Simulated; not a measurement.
# Glassy 91GeO2-6Al2O3-3Sc2O3 (mol %) (102 atoms): where an added charge goes, part 2 of 4

Aim: add and remove one electron in glassy 91GeO2-6Al2O3-3Sc2O3 (mol %) (102 atoms), with atoms held and relaxed, and read trapping energy and localisation.

Kohn-Sham DFT, PBEsol, PAW (set soft_1), plane waves.

The cell: 29 Ge, 4 Al, 2 Sc and 67 O. The quench rate of 50 K/ps far exceeds what a furnace or splat quench reaches. The network of bonds at the start is that of the classical potential that made the cell. The Brillouin zone is sampled at Γ only, in a cell whose shortest periodic width is 11 Å.

So far. Step 2 (Single point at the start): The r.m.s. force at the start is 1.3 eV/Å. Step 3 (Relaxation): The relaxation converged after 21 steps, 11.6 eV below its start, with a largest force component of 0.045 eV/Å.

### 4. Single point at the relaxed geometry

One more single point at the end of the walk gives the fuller output and checks the residual forces.

input.yaml reads:

```yaml
crystal:
  lattice:
    - [11.37571, 0.0, 0.0]
    - [0.0, 11.37571, 0.0]
    - [0.0, 0.0, 11.37571]
  atoms:
    - { symbol: Ge, position: [0.3376, 0.95906, 0.90766] }
    - { symbol: Ge, position: [0.14704, 0.83716, 0.09842] }
    - { symbol: Ge, position: [0.16317, 0.73293, 0.60306] }
    - { symbol: Ge, position: [0.77275, 0.5549, 0.02342] }
    - { symbol: Ge, position: [0.03402, 0.80716, 0.36143] }
    - { symbol: Ge, position: [0.92957, 0.44387, 0.21685] }
    [... 90 atom lines left out ...]
    - { symbol: O, position: [0.2363, 0.46146, 0.04923] }
    - { symbol: O, position: [0.96451, 0.0995, 0.02591] }
    - { symbol: O, position: [0.87457, 0.03261, 0.63554] }
    - { symbol: O, position: [0.7343, 0.86167, 0.2541] }
    - { symbol: O, position: [0.17576, 0.09471, 0.57072] }
    - { symbol: O, position: [0.83394, 0.22565, 0.86555] }
kpoints:
  mp_grid: { grid: [1, 1, 1] }
hamiltonian:
  xc: pbesol
  pseudopotentials: { kind: paw, paw: { folder: soft_1 }, xc_functional: pbe }
scf:
  occupations: { method: fermi_dirac, width: 0.05 }
output:
  forces: true
  stress: true
  populations: intrinsic
  dos:
    method: { smearing: { sigma: 0.15 } }
    de: 0.1
    projected: { site_lists: { Al: [Al], Ge: [Ge], O: [O], Sc: [Sc] } }
  eigenvalues: true
  write_density: true
  write_potential: true
  volumetric_format: npy
```

Run with:

```sh
$ dft run input.yaml --threads 4 --pin off --max-ram 8192MiB --backend cpu --events-out ev --progress --plain --runs-dir out
```

Numbers of over 12 decimals in the logs are rounded to 6 here.

Output:

```text
[...]
Crystal: 102 atoms, lattice volume = 1472.094 Å³
Basis set: ecut = 420 eV, 28671 PW (Γ), exchange–correlation on 160×160×160 points (8 copies of the dense FFT grid, shifted against one another)
Bands: 523, of which v1, the nominal top of the filled ones, is band 421 counted from 1 (420 counted from 0)
Symmetry: 1 space group operations
[...]
k-points: 1
[...]
SCF iter   1: F=—  HF=-167284.133179 eV  |F-HF|=—  |Δ(HF+E_count)|=         —  Δρ=9.06e-2  dr2=8.74e1  ethr=3.10e-3  ⟨swp⟩=6.0  Hψ=2063  notcnv=0  defer=37
[...]
SCF iter  13: F=-167257.973468 eV  HF=-167257.973468 eV  |F-HF|=1.00e-7  |Δ(HF+E_count)|=   5.08e-7  Δρ=2.30e-6  dr2=8.58e-8  ethr=1.19e-11  ⟨swp⟩=16.0  Hψ=4546  notcnv=0
SCF 1 converged in 13 iterations: F = -167257.973468 eV  dr2 = 8.58e-8
[...]
SCF converged after 13 iterations
Free energy (F): -167257.973468 eV
[...]
Internal energy: -167257.973468 eV  (E = F + TS)
E sigma→0 (E₀):  -167257.973468 eV
Fermi energy:    4.835696 eV
[...]
--- Forces (eV/Å), atoms counted from 1 ---
  atom   1  Ge    -0.00200834     0.00530594    -0.00125556
  atom   2  Ge    -0.00398123    -0.00677800     0.02373711
  atom   3  Ge     0.00279366    -0.00328163    -0.01733661
  atom   4  Ge    -0.02198735     0.01035854    -0.00963567
  atom   5  Ge     0.00594360    -0.01195825    -0.00131706
  atom   6  Ge     0.00193885    -0.01286383     0.00294967
  atom   7  Ge    -0.03516399    -0.00159763     0.04497970
  atom   8  Ge     0.01611518    -0.00347409     0.01473344
  atom   9  Ge     0.01614248    -0.00588638     0.00077965
  atom  10  Ge    -0.00659127     0.00216558     0.00293342
  atom  11  Ge    -0.00658499     0.01306678     0.01606079
  atom  12  Ge    -0.00251601     0.00588131     0.01158530
  atom  13  Ge     0.00086421     0.01570715     0.00641779
  atom  14  Ge     0.01304570     0.00356512     0.00079487
[...]
atom 101  O     -0.01203657     0.01137496    -0.00060296
  atom 102  O     -0.01314805     0.00306920     0.00173421
  max |Σ_I F_I| component: 7.03e-5 eV/Å
--- Stress (GPa, compression-positive) ---
       -4.625765      -0.435214      -1.813474
       -0.435216      -3.908345      -1.538199
       -1.813474      -1.538202      -3.227199
  P = ⅓ Tr σ = -3.9204 GPa (-39.204 kbar)
--- Band table (eV) ---
[...]
--- intrinsic populations: 102 sites ---
  site symbol       q [e]
     0     Ge     12.5556
     1     Ge     12.5417
     2     Ge     12.5693
[...]
101      O      6.7446
  spilling = 0.000000 (of n_electrons = 842.000000)
```

The job ended after 40 s (4 threads of Arm Neoverse V2, shared host; peak memory 2.4 GiB).

The run gave:

```
free energy                                      : -167257.9735 eV
free energy per atom                             : -1639.7841 eV/atom
SCF cycles                                       : 13
pressure                                         : -3.92 GPa
r.m.s. force component                           : 0.00897 eV/Å
longest force                                    : 0.05712 eV/Å
Fermi energy                                     : 4.836 eV
gap (highest filled to lowest empty level) : 2.021 eV
```

Intrinsic-atomic-orbital charges by element and coordination:

```csv
element,coordination,atoms,mean charge (e),spread,least,most
Al,all,4,1.31,0.0261,1.27,1.33
Al,4,3,1.33,0.0034,1.33,1.33
Al,5,1,1.27,0,1.27,1.27
Ge,all,29,1.45,0.0178,1.42,1.48
Ge,4,23,1.45,0.0173,1.42,1.48
Ge,5,6,1.43,0.0103,1.42,1.45
O,all,67,-0.743,0.0366,-0.842,-0.676
O,2,52,-0.744,0.0395,-0.842,-0.676
O,3,15,-0.738,0.024,-0.788,-0.711
Sc,all,2,1.26,0.0123,1.25,1.27
```

States in the cell by windows of 1 eV, zero at the Fermi level; the larger projections on atomic orbitals stand beside the total:

```
from (eV)  to (eV)  total   O p  Ge p  Ge s   O s
      -18      -17   43.5   0.3   5.5   0.6  34.0
      -17      -16    1.8   0.0   0.2   0.0   1.5
      -16      -11    0.0   0.0   0.0   0.0   0.0
      -11      -10   12.1   6.1   0.4   4.7   0.7
      -10       -9   15.2   7.9   0.8   5.0   1.1
       -9       -8   16.9   9.6   1.4   4.1   1.4
       -8       -7   14.4   9.0   1.7   2.2   0.9
       -7       -6   37.8  27.5   7.8   0.5   0.6
       -6       -5   39.9  29.9   6.7   0.5   1.0
       -5       -4   43.4  34.9   4.4   0.4   1.7
       -4       -3   65.8  57.9   3.3   0.4   1.8
       -3       -2  101.3  95.5   1.8   0.2   1.0
       -2       -1   53.9  51.7   0.6   0.1   0.4
       -1        0    1.2   1.1   0.0   0.0   0.0
        0        1    0.9   0.2   0.0   0.4   0.2
        1        2    1.1   0.2   0.0   0.5   0.2
        2        3   13.4   3.6   1.4   5.1   2.1
        3        4   25.3   5.2   2.3   5.8   2.3
        4        5   22.4   5.4   3.6   5.1   2.1
```

Between -26 and -18 eV lie 379 more states.

The levels nearest the highest filled one (over half full), pooled over k-points and spins:

```
level less the highest filled one (eV)  occupation
                                -0.464           2
                                -0.380           2
                                -0.362           2
                                -0.215           2
                                -0.143           2
                                     0           2
                                  2.02           0
                                  3.36           0
                                  3.39           0
                                  3.47           0
                                  3.62           0
                                  3.76           0
```

Electrostatic potential energy in the bc plane at fractional x = 0.163, with atoms of Ge and Sc and O within 0.2 Å of it. With pseudopotentials it is smooth inside the atoms' cores, unlike the true potential.

Ten even steps from '_' (-31 eV) to '@' (11 eV), each cell a mean:
```
@@@@@@@@@@@@@@@@@@##++----==##%%@@@@@@@@@@@@@@@@@@@@%%%%@@@@@@@@
@@@@@@@@@@@@@@@@%%##------::++%%@@@@@@@@@@@@@@@@@@@@@@@@@@@@@@@@
@@@@@@@@@@@@@@@@@@##==------**%%@@@@@@@@@@@@@@@@@@@@@@@@@@@@@@@@
@@@@@@@@@@@@@@@@@@%%##**++==::==##@@@@@@@@@@@@@@@@@@@@@@@@@@@@@@
@@@@@@@@@@@@@@@@@@@@@@%%%%..____==@@@@@@@@@@@@@@@@@@@@@@@@@@@@@@
@@@@@@@@@@@@@@@@@@@@@@@@@@==....**@@@@@@@@@@@@@@@@@@@@@@@@@@@@@@
@@@@@@@@@@@@@@@@@@@@@@@@@@@@%%%%%%@@@@@@@@@@%%%%%%@@@@@@@@@@@@@@
@@@@@@@@@@@@@@@@@@@@@@@@@@@@@@@@@@@@@@@@%%##++==++##%%@@@@@@@@@@
@@@@##**%%%%######%%@@@@@@@@@@@@@@@@%%%%##==--------**%%@@@@@@@@
@@**..__..**++++**%%####%%@@@@@@@@##==++**==--====--**%%@@@@@@@@
@@**____..****++**++..__::%%%%%%%%%%**####++------==##%%@@@@@@@@
@@@@##++##%%%%%%%%++____..****====**%%%%%%%%**==++##%%@@@@@@@@@@
@@@@@@@@@@@@@@@@@@@@**++**++..____..**%%@@%%==____==@@@@@@@@@@@@
@@@@@@@@@@@@@@@@@@@@@@@@##==________++%%@@%%--____--%%@@@@@@@@@@
@@@@@@@@@@@@@@@@@@@@@@@@%%**::____--**%%@@@@%%++++##@@@@@@@@@@@@
@@@@@@@@@@@@@@@@@@@@@@@@%%%%##****##%%@@@@@@@@@@@@@@@@@@@@@@@@@@
@@@@@@@@@@@@@@@@@@@@@@@@@@@@@@@@@@@@@@@@@@@@@@@@@@@@@@@@@@@@@@@@
@@@@@@@@##%%@@@@@@@@@@@@@@@@@@@@@@@@@@@@@@@@@@@@@@@@@@@@@@@@@@@@
@@@@%%==__..++@@@@@@@@@@@@@@@@@@@@@@@@@@@@@@@@@@@@@@%%%%%%@@@@@@
%%%%%%::____==@@@@@@@@@@@@@@@@@@@@@@@@@@@@@@@@@@%%##++++**%%%%@@
@@@@@@##++++%%@@@@@@@@@@@@@@@@@@@@@@%%%%%%==::==**--------++%%%%
@@@@@@@@@@@@@@@@@@@@@@@@@@@@@@@@@@@@@@@@**______==--====--==##%%
@@@@@@@@@@@@@@@@@@@@@@@@@@@@%%%%@@@@@@@@%%++--++**--------**%%@@
@@@@@@@@@@@@@@@@@@@@%%######%%@@@@@@@@@@@@@@@@@@%%##****##%%@@@@
```
Columns run along b (11.4 Å; values clipped at the 3rd and 97th percentile), rows up along c (11.4 Å). Atoms in or near the plane, at fractional coordinates: Ge at (0.84, 0.10), Ge at (0.73, 0.60), Sc at (0.49, 0.43), O at (0.15, 0.19), O at (0.46, 0.80), O at (0.35, 0.53), O at (0.74, 0.44), O at (0.09, 0.57).

Valence density in the bc plane at fractional x = 0.163, with atoms of Ge and Sc and O within 0.2 Å of it. It is the smooth field of the valence electrons, not physical close to the nuclei.

Values in e/Å³, 13 rows by 16 columns, each cell a mean:
```
 0  0  0  0  0  2  2  0  0  0  0  0  0  0  0  0
 0  0  0  0  0  1  2  1  0  0  0  0  0  0  0  0
 0  0  0  0  0  0  2  5  1  0  0  0  0  0  0  0
 0  0  0  0  0  0  0  1  0  0  0  0  0  0  0  0
 0  1  0  0  0  0  0  0  0  1  0  7  4  0  0  0
 1  5  2  0  1  3  1  0  0  1  1  9  5  0  0  0
 0  1  0  0  1  3  2  2  2  0  0  2  2  0  0  0
 0  0  0  0  0  0  0  5  4  0  0  3  3  0  0  0
 0  0  0  0  0  0  0  0  0  0  0  0  0  0  0  0
 0  0  1  0  0  0  0  0  0  0  0  0  0  0  0  0
 0  1  5  1  0  0  0  0  0  0  0  0  0  1  0  0
 0  0  1  0  0  0  0  0  0  0  2  4  2 15  2  0
 0  0  0  0  0  0  0  0  0  0  1  1  0  2  0  0
```
Columns run along b (11.4 Å), rows up along c (11.4 Å). Atoms in or near the plane, at fractional coordinates: Ge at (0.84, 0.10), Ge at (0.73, 0.60), Sc at (0.49, 0.43), O at (0.15, 0.19), O at (0.46, 0.80), O at (0.35, 0.53), O at (0.74, 0.44), O at (0.09, 0.57).

Filled and empty levels are parted by 2.02 eV (at Γ alone); a semilocal functional tends to put such gaps too low. In a disordered cell it changes from sample to sample, and tail or defect levels can set it. Mean intrinsic-atomic-orbital charges: Al +1.31, Ge +1.45, O -0.74, Sc +1.26 e. The largest share in the top eV of filled states is O p (97 % of the projected weight), and in the lowest eV of empty states Ge s (47 % of the projected weight).

### 5. An extra electron, atoms held

The electron count changes by one with the atoms held: a vertical process, on a uniform background, with spin and a narrow Fermi–Dirac smearing. Its energy against the neutral cell hangs on the program's zero of potential.

input.yaml reads:

```yaml
crystal:
  lattice:
    - [11.37571, 0.0, 0.0]
    - [0.0, 11.37571, 0.0]
    - [0.0, 0.0, 11.37571]
  atoms:
    [... the 102 atom lines of step 4 ...]
total_charge: -1
kpoints:
  mp_grid: { grid: [1, 1, 1] }
hamiltonian:
  xc: pbesol
  pseudopotentials: { kind: paw, paw: { folder: soft_1 }, xc_functional: pbe }
scf:
  occupations: { method: fermi_dirac, width: 0.01 }
  lower_state_search: "off"
output:
  forces: true
  stress: true
  populations: true
  dos:
    method: { smearing: { sigma: 0.15 } }
    de: 0.1
    projected: { site_lists: { Al: [Al], Ge: [Ge], O: [O], Sc: [Sc] } }
  eigenvalues: true
  write_density: true
  write_potential: true
  volumetric_format: npy
magnetization:
  spin_polarized: true
  initial_magnetization: 1
```

Output:

```text
[...]
Crystal: 102 atoms, lattice volume = 1472.094 Å³
Basis set: ecut = 420 eV, 28671 PW (Γ), exchange–correlation on 160×160×160 points (8 copies of the dense FFT grid, shifted against one another)
Bands: 524, of which v1, the nominal top of the filled ones, is band 422 counted from 1 (421 counted from 0)
Symmetry: 1 space group operations
[...]
k-points: 1
[...]
Starting moments: Σ|m| = 1 μB on 102 of 102 sites
[...]
SCF iter   1: F=—  HF=-167276.626448 eV  |F-HF|=—  |Δ(HF+E_count)|=         —  Δρ=4.62e-2 (↑4.62e-2 ↓4.44e-2)  dr2=9.79e1  dr2_m=6.12e-1  M=1.000 μB ∫|m|=1.091 μB  β_m=1.00  ethr=3.10e-3  ⟨swp⟩=6.0  Hψ=4112  notcnv=0  defer=82
[...]
spin=Collinear: Resta preconditioning applied to the charge; magnetization (m = ρ↑ − ρ↓) channel mixes plain (no charge-response kernel on spin).
SCF iter   2: F=—  HF=-167259.455850 eV  |F-HF|=—  |Δ(HF+E_count)|=         —  Δρ=2.83e-2 (↑2.83e-2 ↓2.77e-2)  dr2=2.78e1  dr2_m=4.15e-1  M=0.015 μB ∫|m|=0.152 μB  β_m=0.30  ethr=3.10e-3  ⟨swp⟩=2.0  Hψ=2058  notcnv=0  defer=194
[...]
spin=Collinear: Kerker preconditioning applied to the charge; magnetization (m = ρ↑ − ρ↓) channel mixes plain (no charge-response kernel on spin).
SCF iter   3: F=—  HF=-167256.114777 eV  |F-HF|=—  |Δ(HF+E_count)|=    3.34e0  Δρ=2.05e-2 (↑2.05e-2 ↓2.01e-2)  dr2=1.55e1  dr2_m=2.10e-1  M=0.016 μB ∫|m|=0.149 μB  β_m=0.30  ethr=3.10e-3  ⟨swp⟩=2.0  Hψ=1036  notcnv=0  defer=196
[...]
SCF iter  10: F=—  HF=-167252.116500 eV  |F-HF|=—  |Δ(HF+E_count)|=   1.12e-2  Δρ=6.18e-4 (↑5.68e-4 ↓6.18e-4)  dr2=3.42e-2  dr2_m=1.90e-3  M=0.011 μB ∫|m|=0.025 μB  β_m=0.30  ethr=1.06e-5  ⟨swp⟩=4.5  Hψ=1301  notcnv=0  defer=192
[...]
spin-set hold released at iteration 10 (site moments contracting): the magnetisation degrees of freedom join the quasi-Newton model from the next iteration; the mixer history was flushed
SCF iter  11: F=—  HF=-167252.122146 eV  |F-HF|=—  |Δ(HF+E_count)|=   5.65e-3  Δρ=4.57e-4 (↑4.28e-4 ↓4.57e-4)  dr2=2.94e-2  dr2_m=9.82e-4  M=0.011 μB ∫|m|=0.021 μB  β_m=0.65  ethr=4.06e-6  ⟨swp⟩=2.5  Hψ=869  notcnv=0  defer=192
[...]
SCF iter  25: F=-167252.129393 eV  HF=-167252.129393 eV  |F-HF|=4.42e-8  |Δ(HF+E_count)|=   1.55e-8  Δρ=5.79e-7 (↑5.79e-7 ↓5.70e-7)  dr2=8.29e-8  dr2_m=2.83e-10  M=0.006 μB ∫|m|=0.006 μB  ethr=1.19e-11  ⟨swp⟩=17.0  Hψ=7717  notcnv=0
SCF 1 converged in 25 iterations: F = -167252.129393 eV  dr2 = 8.29e-8
[...]
SCF converged after 25 iterations
Magnetization: 0.0056 μB (421.5028 up, 421.4972 down)
Absolute magnetization: 0.0060 μB (∫|ρ↑−ρ↓|, with the PAW one-centre terms)
[...]
Per-site moments (μB) at R_I (Å): [(2.111173286950069e-5, 0.710861), (2.5887524239483036e-5, 0.712908), (1.7815501071715886e-5, 0.706737), (1.7252996770261914e-5, 0.713594), (1.4101130385651087e-5, 0.718942), [...]
Free energy (F): -167252.129393 eV
[...]
Internal energy: -167252.115530 eV  (E = F + TS)
E sigma→0 (E₀):  -167252.122461 eV
Entropy (-TS):   -0.013863 eV (-0.136 meV/atom)
Fermi energy:    5.870617 eV
[...]
--- Forces (eV/Å), atoms counted from 1 ---
  atom   1  Ge    -0.05820018    -0.00420882     0.05074842
  atom   2  Ge     0.00986180    -0.01716737    -0.04230260
  atom   3  Ge     0.03284574    -0.06351229    -0.05174793
  atom   4  Ge    -0.02416488    -0.05106173     0.01233406
  atom   5  Ge     0.06021928    -0.02153705    -0.03512643
  atom   6  Ge    -0.04907233     0.03317339    -0.01028438
  atom   7  Ge    -0.06429182    -0.06383236     0.04467148
  atom   8  Ge     0.01999407     0.01983275     0.01935839
  atom   9  Ge    -0.01509089     0.10212635     0.04836238
  atom  10  Ge    -0.06595551     0.05482818     0.02071375
  atom  11  Ge     0.03624215     0.00373533     0.02882954
  atom  12  Ge    -0.02526955    -0.02621929     0.03171690
  atom  13  Ge    -0.02958245     0.04402242     0.07424377
  atom  14  Ge     0.01211148    -0.12789372     0.02133804
[...]
atom 101  O     -0.02974304    -0.00855566    -0.04809147
  atom 102  O     -0.00870597    -0.03504458     0.00527410
  max |Σ_I F_I| component: 4.48e-5 eV/Å
--- Stress (GPa, compression-positive) ---
       -3.904511      -0.408298      -1.714314
       -0.408300      -3.207622      -1.464937
       -1.714314      -1.464940      -2.601064
  P = ⅓ Tr σ = -3.2377 GPa (-32.377 kbar)
--- Band table (eV) ---
[...]
--- Löwdin populations: 102 sites ---
  site symbol       q [e]    m [muB]
     0     Ge     12.5495     0.0001
     1     Ge     12.5386     0.0001
     2     Ge     12.5607     0.0001
[...]
101      O      6.6841     0.0000
  spilling = 0.006281 (of n_electrons = 843.000000)
```

It took 1.7 min on 4 threads; peak memory 4 GiB.

The program notes that starting moments were not kept.

An extra electron, atoms held: the energy stands 5.84 eV above that of the reference. An odd electron should give 1 μB; this run ended with the carrier shared between both spins.

The levels nearest the highest filled one (over half full), pooled over k-points and spins:

| level less the highest filled one (eV) | occupation |
| --- | --- |
| -2.23 | 1 |
| -2.05 | 1 |
| -2.05 | 1 |
| 0 | 0.503 |
| 2.0e-4 | 0.497 |
| 1.36 | 0 |
| 1.36 | 0 |
| 1.38 | 0 |

(Part 2 of 4 ends here.)

[Logs are printed without paths, hosts, clocks, repeated set-up lines and the standing remarks that a program may print on its own settings, such as how far it seeks lower states.]

[Hosts, paths, dates, database ids (printed as entryN), source tags and the programs' standing remarks are cut or masked in the printed files.]
